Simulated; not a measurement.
**From PBE to G0W0: GaN (honeycomb multilayer)**

Aim: the quasiparticle gap of GaN (honeycomb multilayer), starting from PBE.

Main program and level: unnamed code; PBE, then G0W0 on it, plane waves, PAW.

This is a report of a sequence of runs, with most program output left out.

### 1. Starting point

The cell holds 6 atoms: 3 Ga and 3 N. Cell: a = 3.278 Å, b = 3.278 Å, c = 32.900 Å, α = 90.0°, β = 90.0°, γ = 120.0°. Regions: layer 1 (GaN-hc), 2 atoms (1 Ga and 1 N); layer 2 (GaN-hc), 2 atoms (1 Ga and 1 N); layer 3 (GaN-hc), 2 atoms (1 Ga and 1 N). Vacuum lies along c.

The structure was relaxed with PBE-D3(BJ). The runs that relaxed it are not among those shown. The Coulomb interaction is cut off across the vacuum.

### 2. The PBE band structure

Levels along a band path and on the mesh show where this functional puts the band edges.

This step: DFT, PBE, plane waves, PAW; PAW set soft_1.

Contents of input.yaml:

```yaml
crystal:
  lattice:
    - [3.2778388003, 0.0, 0.0]
    - [-1.6389194002, 2.8386916706, 0.0]
    - [0.0, 0.0, 32.9]
  atoms:
    - { symbol: Ga, position: [0.3333333333, 0.6666666667, 0.4276358944] }
    - { symbol: "N", position: [0.6666666667, 0.3333333333, 0.4261069584] }
    - { symbol: Ga, position: [0.6666666667, 0.3333333333, 0.5] }
    - { symbol: "N", position: [0.3333333333, 0.6666666667, 0.5] }
    - { symbol: Ga, position: [0.3333333333, 0.6666666667, 0.5723641056] }
    - { symbol: "N", position: [0.6666666667, 0.3333333333, 0.5738930416] }
  periodic: [true, true, false]
kpoints:
  mp_grid: { grid: [6, 6, 1] }
  band_path:
    path:
      - [0, 0, 0]
      - [0.5, 0, 0]
      - [0.3333333333333, 0.3333333333333, 0]
      - [0, 0, 0]
    npoints: 10
hamiltonian:
  xc: pbe
  pseudopotentials: { kind: paw, paw: { folder: soft_1 } }
scf:
  occupations: { method: fermi_dirac, width: 0.02 }
  n_extra_bands: 6
output:
  eigenvalues: true
  write_density: true
  write_potential: true
  elf: true
  volumetric_format: npy
```

Launch:

```console
> dft run input.yaml --threads 4 --pin off --max-ram 17510MiB --backend cpu --events-out ev --progress --plain --runs-dir out
```

Wall time 5.2 s (4 threads of Arm Neoverse V2, shared host); peak memory 0.61 GiB; 20 s of CPU time.

This step gave:

```yaml
filled_bands: 27
gap: 1.898 eV
valence_top_at: k = (0.133, 0.133, 0.000)
conduction_bottom_at: Γ
least_direct_gap: 2.333 eV
cell_height: 32.9 Å
thickness_between_outer_atoms: 4.862 Å
ionisation_potential_top_face: 5.248 eV
electron_affinity_top_face: 3.350 eV
```

Over mesh and path the gap is 1.898 eV, from k = (0.133, 0.133, 0.000) to k = Γ. The least direct gap found is 2.333 eV, at k = Γ. On the 6×6×1 mesh alone the same run gives 1.913 eV, so that mesh misses an edge of PBE: 1.913 − 1.898 = +0.015 eV. The program's warnings for this run: xc potential rough in thin density.

Electronic bands along the path, in eV, zero at the top of the highest nominally filled band:

| point | band 24 | band 25 | band 26 | band 27 | band 28 | band 29 | band 30 | band 31 |
| --- | --- | --- | --- | --- | --- | --- | --- | --- |
| Γ | -0.68 | -0.68 | -0.44 | -0.44 | 1.90 | 3.17 | 3.37 | 4.87 |
| halfway | -1.58 | -1.36 | -1.18 | -0.04 | 4.10 | 4.17 | 4.85 | 5.80 |
| M | -2.34 | -1.86 | -0.64 | -0.53 | 4.24 | 4.27 | 5.16 | 5.60 |
| halfway | -2.77 | -1.99 | -0.73 | -0.27 | 5.09 | 5.18 | 6.14 | 6.44 |
| K | -3.62 | -1.36 | -1.22 | -0.08 | 5.36 | 6.12 | 7.23 | 7.26 |
| halfway | -2.22 | -1.76 | -1.11 | -0.02 | 4.57 | 4.67 | 5.64 | 6.08 |
| Γ | -0.68 | -0.68 | -0.44 | -0.44 | 1.90 | 3.17 | 3.37 | 4.87 |

Electrostatic potential energy in the ca plane at fractional y = 0.333, with atoms of N and Ga within 0.2 Å of it. With pseudopotentials it is smooth inside the atoms' cores, unlike the true potential.

Ten even steps from '0' (-35 eV) to '9' (1 eV), each cell a mean:
```
99999999999999999999976788866667888678999999
99999999999999999999720378669986884016999999
99999999999999999999600068689996881003999999
99999999999999999999600178679986882004999999
99999999999999999999853588767866886448999999
99999999999999999999877788876678888778999999
99999999999999999999876688988889887667899999
99999999999999999999866678998889886667899999
99999999999999999999876788887788887778999999
```
Columns run along c (16.0 Å, from fractional 0.18 to 0.67 of the cell; values clipped at the 3rd and 97th percentile), rows up along a (3.3 Å). Atoms in or near the plane, at fractional coordinates: N at (0.43, 0.67), Ga at (0.50, 0.67), N at (0.57, 0.67).

Valence density in the ca plane at fractional y = 0.333, with atoms of N and Ga within 0.2 Å of it. It is the smooth field of the valence electrons, not physical close to the nuclei.

Ten steps, logarithmic in the rise over the least value, from '0' (0 e/Å³) to '9' (29 e/Å³), each cell a mean:
```
00000000000000000000122211112211012221000000
00000000000000000001244421136641123443100000
00000000000000000001355531149962124554100000
00000000000000000001245421148852124553100000
00000000000000000000233321124421112332100000
00000000000000000000112110012211011221000000
00000000000000000000011110011110001111000000
00000000000000000000011100011110001111000000
00000000000000000000111110011110001111000000
```
Columns run along c (16.0 Å, from fractional 0.18 to 0.67 of the cell), rows up along a (3.3 Å). Atoms in or near the plane, at fractional coordinates: N at (0.43, 0.67), Ga at (0.50, 0.67), N at (0.57, 0.67).

### 3. The quasiparticle correction

G0W0 replaces the xc potential by a self-energy built once from the orbitals of the start. Levels are corrected in the window of bands that the input names, at points of the mesh.

This step: G0W0 on PBE, plane waves, PAW; PAW set soft_1.

input.yaml, the sections that differ from step 2:

```yaml
kpoints:
  mp_grid: { grid: [6, 6, 1] }
scf:
  occupations: { method: fixed }
  convergence: { dr2_threshold: 1.0e-10 }
gw:
  n_empty_bands: 364
  ecut_chi: 65.0
  qp_bands: [v2, c2]
  qp_kpoints: band_edges
  screening: { model: contour_deformation }
# crystal, hamiltonian: as in step 2
# output: removed
```

Run time: 2.4 min. Hardware: 4 threads; peak memory 3.4 GiB; 9 min of CPU time.

This step gave:

```yaml
bands_summed: 391
plane_waves_in_the_screening_matrix: 367
q_points_in_the_mesh: 36
g0w0_gap_over_the_corrected_points: 3.265 eV
k_of_the_valence_top: 0.1667, 0.1667, 0
k_of_the_conduction_bottom: 0, 0, 0
starting_gap_on_the_mesh: 1.913 eV
z_at_the_valence_top: 0.7520
z_at_the_conduction_bottom: 0.8030
least_direct_g0w0_gap_over_the_corrected_points: 3.781 eV
```

Over all 7 irreducible mesh points the G0W0 gap is 3.265 eV, from k = (0.167, 0.167, 0.000) to k = Γ. The PBE gap of this run on the mesh is 1.913 eV. The two states that bound the G0W0 gap lie that far apart at the start, so the correction of the gap is 3.265 − 1.913 = +1.352 eV.

Labels follow the order of the start: v1 is the top filled band, c1 the lowest empty one; levels that stay degenerate share a row, the window can cut a multiplet, doubted levels are not marked in this list, bands outside the window were not corrected, and the list may be a part of the corrected levels. The levels before and after the correction (eV, zero at the valence-band top of each column):

```
           conduction bottom  valence top
Kohn-Sham               1.91         0.00
     G0W0               3.27         0.00
```

|  | level | occupation | energy (eV) |
| --- | --- | --- | --- |
| Kohn-Sham | Γ v2-v1 | 2 | -0.420 |
| Kohn-Sham | Γ c1 | 0 | 1.913 |
| Kohn-Sham | Γ c2 | 0 | 3.181 |
| Kohn-Sham | (0.167 0.167 0) v2 | 2 | -1.096 |
| Kohn-Sham | (0.167 0.167 0) v1 | 2 | 0.000 |
| Kohn-Sham | (0.167 0.167 0) c1 | 0 | 4.581 |
| Kohn-Sham | (0.167 0.167 0) c2 | 0 | 4.684 |
| G0W0 | Γ v2-v1 | 2 | -0.516 |
| G0W0 | Γ c1 | 0 | 3.265 |
| G0W0 | Γ c2 | 0 | 4.760 |
| G0W0 | (0.167 0.167 0) v2 | 2 | -1.338 |
| G0W0 | (0.167 0.167 0) v1 | 2 | 0.000 |
| G0W0 | (0.167 0.167 0) c1 | 0 | 5.886 |
| G0W0 | (0.167 0.167 0) c2 | 0 | 6.125 |

The parts of the quasiparticle energy for the two states that bound the G0W0 gap, in eV on the run's own scale (QP = start + Σx + Σc − Vxc, with Σc at the quasiparticle energy):

```csv
edge,k,band,start,Σx,Σc,Vxc,Z,QP
valence top,"(0.167, 0.167, 0.000)",27,−5.263,−21.655,3.232,−17.969,0.752,−5.717
conduction bottom,Γ,28,−3.350,−10.530,−3.049,−14.477,0.803,−2.452
```

### 4. Spin-orbit coupling in PBE

This run has two-component orbitals with spin-orbit coupling.

This step: DFT, PBE with spin-orbit coupling, plane waves, PAW; PAW set soft_1.

input.yaml, as its differences from that of step 3:

```diff
@@ -15,13 +15,23 @@
   mp_grid: { grid: [6, 6, 1] }
+  band_path:
+    path:
+      - [0.0, 0.0, 0.0]
+      - [0.5, 0.0, 0.0]
+      - [0.3333333333, 0.3333333333, 0.0]
+      - [0.1333333333, 0.1333333333, 0.0]
+    npoints: 1
 hamiltonian:
   xc: pbe
-  pseudopotentials: { kind: paw, paw: { folder: soft_1 } }
+  pseudopotentials: { kind: paw_fr, paw: { folder: soft_1 } }
 scf:
   occupations: { method: fixed }
-  convergence: { dr2_threshold: 1.0e-10 }
-gw:
-  n_empty_bands: 364
-  ecut_chi: 65.0
-  qp_bands: [v2, c2]
-  qp_kpoints: band_edges
-  screening: { model: contour_deformation }
+  n_extra_bands: 12
+magnetization:
+  noncollinear: true
+  spin_orbit: true
+output:
+  eigenvalues: true
+  write_density: true
+  write_potential: true
+  elf: true
+  volumetric_format: npy
```

It took 25 s on 4 threads; peak memory 1.8 GiB; 88 s of CPU time.

Numbers from this step:

```yaml
gap: 1.897 eV
valence_top_at: k = (0.133, 0.133, 0.000)
conduction_bottom_at: Γ
least_direct_gap: 2.330 eV
cell_height: 32.9 Å
thickness_between_outer_atoms: 4.862 Å
ionisation_potential_top_face: 5.246 eV
electron_affinity_top_face: 3.350 eV
```

Over mesh and listed points the gap is 1.897 eV, from k = (0.133, 0.133, 0.000) to k = Γ. The least direct gap found is 2.330 eV, at k = Γ. On the 6×6×1 mesh alone the same run gives 1.913 eV, so that mesh misses an edge of PBE+SOC: 1.913 − 1.897 = +0.016 eV. PBE+SOC against PBE: 1.897 − 1.898 = −0.001 eV, with the same mesh, set of files (read in its fully relativistic form for the spin-orbit run) and cutoff, and both edges at the same k points. The spin-orbit run sees mesh and listed points alone, so its gap is an upper bound: the coupling can move an edge off these points, the more so as this crystal has no centre of inversion, and the change over the zone, its sign included where it is small, is not known. The program's warnings for this run: xc potential rough in thin density.

### 5. Side by side

Each gap is the least one over the points named; times are wall times on shared hosts, not benchmarks. A G0W0 time includes the run's own self-consistent start. Runs with listed points see these and the mesh alone, so an edge that moves elsewhere is missed. Rows marked * are further runs, not shown as steps, whose inputs differ from the G0W0 step on the same start in the columns given; solver thresholds can differ too.

```
    level   mesh       files, cutoff  bands summed, screening                         points  gap (eV)            valence top  conduction bottom  least direct gap (eV)     time
      PBE  6×6×1  soft_1 PAW, 420 eV                        -                  mesh and path     1.898  (0.133, 0.133, 0.000)                  Γ                  2.333    5.2 s
  PBE+SOC  6×6×1  soft_1 PAW, 420 eV                        -         mesh and listed points     1.897  (0.133, 0.133, 0.000)                  Γ                  2.330     25 s
G0W0@PBE*  6×6×1  soft_1 PAW, 420 eV               177, 36 eV  all 7 irreducible mesh points     3.139  (0.167, 0.167, 0.000)                  Γ                  3.664     33 s
 G0W0@PBE  6×6×1  soft_1 PAW, 420 eV               391, 65 eV  all 7 irreducible mesh points     3.265  (0.167, 0.167, 0.000)                  Γ                  3.781  2.4 min
```

### 6. What came out

```json
{"PBE gap over mesh and path": "1.898 eV, from k = (0.133, 0.133, 0.000) to k = Γ", "G0W0@PBE gap over all 7 irreducible mesh points": "3.265 eV, from k = (0.167, 0.167, 0.000) to k = Γ", "PBE+SOC gap over mesh and listed points": "1.897 eV", "GW settings": "6×6×1 mesh, 364 empty bands, screening to 65 eV, PAW set soft_1 files", "known limits": "finite bands, screening cutoff and k mesh; no spin-orbit coupling in G0W0; d shells not analysed; screening cutoff under 40 eV in some runs"}
```

In words: Over all 7 irreducible mesh points the G0W0 gap is 3.265 eV, from k = (0.167, 0.167, 0.000) to k = Γ. The PBE gap of this run on the mesh is 1.913 eV. The two states that bound the G0W0 gap lie that far apart at the start, so the correction of the gap is 3.265 − 1.913 = +1.352 eV. The valence state moves by −5.717 − (−5.263) = −0.454 eV and the conduction state by −2.452 − (−3.350) = +0.898 eV, on the run's own scale; with 177 bands the edge states move by −0.248 and +0.977 eV, so the split between the edges depends on the bands and cutoff. Over mesh and path, PBE puts the valence top at k = (0.133, 0.133, 0.000), where no G0W0 correction was computed. The G0W0 gap over the whole zone is therefore not known from this run; at its settings it can only be equal to or under the 3.265 eV found, and no correction is carried over from another point. For the start itself the gap is 1.898 eV over mesh and path and 1.913 eV on the mesh of the G0W0 run. From 177 bands and 36 eV to 391 bands and 65 eV the gap moves by 3.265 − 3.139 = +0.126 eV; bands and screening cutoff rise together, so their parts are not told apart. Two runs can't test a law of convergence, so the limit is not known. PBE+SOC against PBE: 1.897 − 1.898 = −0.001 eV, with the same mesh, set of files (read in its fully relativistic form for the spin-orbit run) and cutoff, and both edges at the same k points. The spin-orbit run sees mesh and listed points alone, so its gap is an upper bound: the coupling can move an edge off these points, the more so as this crystal has no centre of inversion, and the change over the zone, its sign included where it is small, is not known. What spin-orbit coupling does to the G0W0 levels was not computed, so no sum with the G0W0 gap is formed. The G0W0 runs are scalar-relativistic. One-shot GW is known to converge slowly in bands for compounds with shallow d shells. The cell holds Ga; the filling of the d shell and its place against the gap were not analysed here. No pair of G0W0 runs that differ in the mesh alone is shown (6×6×1 is a supercell whose nearest images lie 20 Å apart), so the error from the mesh is not known here. G0W0 is shown with one set of atomic data (soft_1 PAW), so the error from the files is not known here. A screening cutoff under 40 eV is crude: G0W0@PBE with 177 bands at 36 eV.

[Paths, hosts, dates, memory and timing lines, banners, echoed tables and standing remarks are left out of the program output.]

[Logs are printed without paths, hosts, clocks, repeated set-up lines and the standing remarks that a program may print on its own settings, such as how far it seeks lower states.]

[Runs of the session that timed out or met a known fault of the program may be left out.]

[Cells called generated may have been cut or substituted from an entry of the Crystallography Open Database or the Materials Project.]

[Hosts, paths, dates, database ids (printed as entryN), source tags and the programs' standing remarks are cut or masked in the printed files.]
